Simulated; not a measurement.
# Calculated records

```xyz
5
Lattice="-1.927 1.927 5.416 1.927 -1.927 5.416 1.927 1.927 -5.416" Properties=species:S:1:pos:R:3 pbc="T T T" subject="NaZr2H2: relaxing a made-up structure" method="DFT, PBEsol, plane-wave PAW, files of the set soft_1, scalar-relativistic, no spin, cell and ions relaxed at zero pressure; PAW set soft_1 (and 1 further level or step)" program="unnamed code" settings_of_one_run="cutoff 420 eV, 10×10×10 k-mesh, Fermi-Dirac occupations, smearing width 0.05 eV, PAW set soft 1" cost="2 runs, 36 s in all on 4 threads of Intel Xeon Platinum 8488C (Sapphire Rapids), shared host (the runs of this entry)" notes="Bands cross the Fermi level, so it is a metal or semimetal at this level. The electron count is odd, which forces that without spin polarisation or a larger cell." space_group_relaxed="I4/mmm" conventional_cell="a = 3.854, b = 3.854, c = 10.833 Å; α = 90.0°, β = 90.0°, γ = 90.0°" volume_per_atom="16.09 Å³ (guess 16.52)"
Zr    0.000    0.000    3.377
Zr    0.000    0.000    7.456
Na    0.000    0.000    0.000
H     1.927    0.000    2.708
H     0.000    1.927    2.708
```

[Logs are printed without paths, hosts, clocks, repeated set-up lines and the standing remarks that a program may print on its own settings, such as how far it seeks lower states.]

[Hosts, paths, dates, database ids (printed as entryN), source tags and the programs' standing remarks are cut or masked in the printed files.]
